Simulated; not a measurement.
Entries from a set of simulations; values are calculated unless marked as measured.

```
Simulated STM of Cr monolayer on Ti(0001), started antiferromagnetic
1.0
     5.90000    0.00000    0.00000
     1.47500    2.55477    0.00000
     0.00000    0.00000   26.18474
Ti Cr
8 2
Direct
  0.00000 0.00000 0.32462
  0.50000 0.00000 0.32462
  0.33333 0.66667 0.41407
  0.83333 0.66667 0.41407
  0.99828 0.00154 0.50408
  0.49828 0.00154 0.50408
  0.32743 0.67268 0.59185
  0.82743 0.67268 0.59185
  0.02960 0.97070 0.67326
  0.52960 0.97070 0.67326
# method: plane-wave DFT, PBE, built-in PAW; Tersoff-Hamann images (and 1 further level or step)
# program: unnamed code
# settings of one run: cutoff 420 eV, 12×24×1 k-mesh, Fermi-Dirac occupations, smearing width 0.05 eV, collinear spin, surface Cr monolayer on Ti(0001), started antiferromagnetic, biases (-0.3, -1, -2, 0.3, 1, 2) V, heights (3, 4.5) Å, PAW set soft 2, starting moments 0 0 0 0 0 0 0 0 3 -3 μB
# cost: 4 runs, 46 min in all on 4 threads of Intel Xeon Platinum 8559C (Emerald Rapids), shared host (the runs of this entry)
# notes: In doubt: warnings of the run leave room for a lower electronic state, so energies may not be the lowest and differences between runs may mislead. The run is spin-polarised, with a total moment of 0.00 μB a cell (absolute 8.23). The program’s warnings: magnetic order left open by machine, negative dielectric reading and xc potential rough in thin density. The in-plane cell was held at the value typed in, not relaxed. The program flags that a lower electronic or magnetic state may exist in some of these runs, so differences between them are in doubt.
# work function: 3.86 eV
# filled states, sample bias -0.3 V, setpoint the mean density at 3 Å: corrugation 0.050 Å, highest over Cr
# filled states, sample bias -0.3 V, setpoint the mean density at 4.5 Å: corrugation 0.0081 Å, too flat to name a site
# filled states, sample bias -1 V, setpoint the mean density at 3 Å: corrugation 0.031 Å, highest over Ti
# filled states, sample bias -1 V, setpoint the mean density at 4.5 Å: corrugation 0.0066 Å, too flat to name a site
# filled states, sample bias -2 V, setpoint the mean density at 3 Å: corrugation 0.017 Å, highest over Ti
# filled states, sample bias -2 V, setpoint the mean density at 4.5 Å: corrugation 0.0063 Å, too flat to name a site
# empty states, sample bias +0.3 V, setpoint the mean density at 3 Å: corrugation 0.030 Å, highest over Cr
# empty states, sample bias +0.3 V, setpoint the mean density at 4.5 Å: corrugation 0.0037 Å, too flat to name a site
# empty states, sample bias +1 V, setpoint the mean density at 3 Å: corrugation 0.032 Å, highest 0.9 Å off the nearest upper atom (Cr)
# empty states, sample bias +1 V, setpoint the mean density at 4.5 Å: corrugation 0.0037 Å, too flat to name a site
# empty states, sample bias +2 V, setpoint the mean density at 3 Å: corrugation 0.013 Å, highest over Cr
# empty states, sample bias +2 V, setpoint the mean density at 4.5 Å: corrugation 0.0015 Å, too flat to name a site
```

[Logs are printed without paths, hosts, clocks, repeated set-up lines and the standing remarks that a program may print on its own settings, such as how far it seeks lower states.]

[Hosts, paths, dates, database ids (printed as entryN), source tags and the programs' standing remarks are cut or masked in the printed files.]
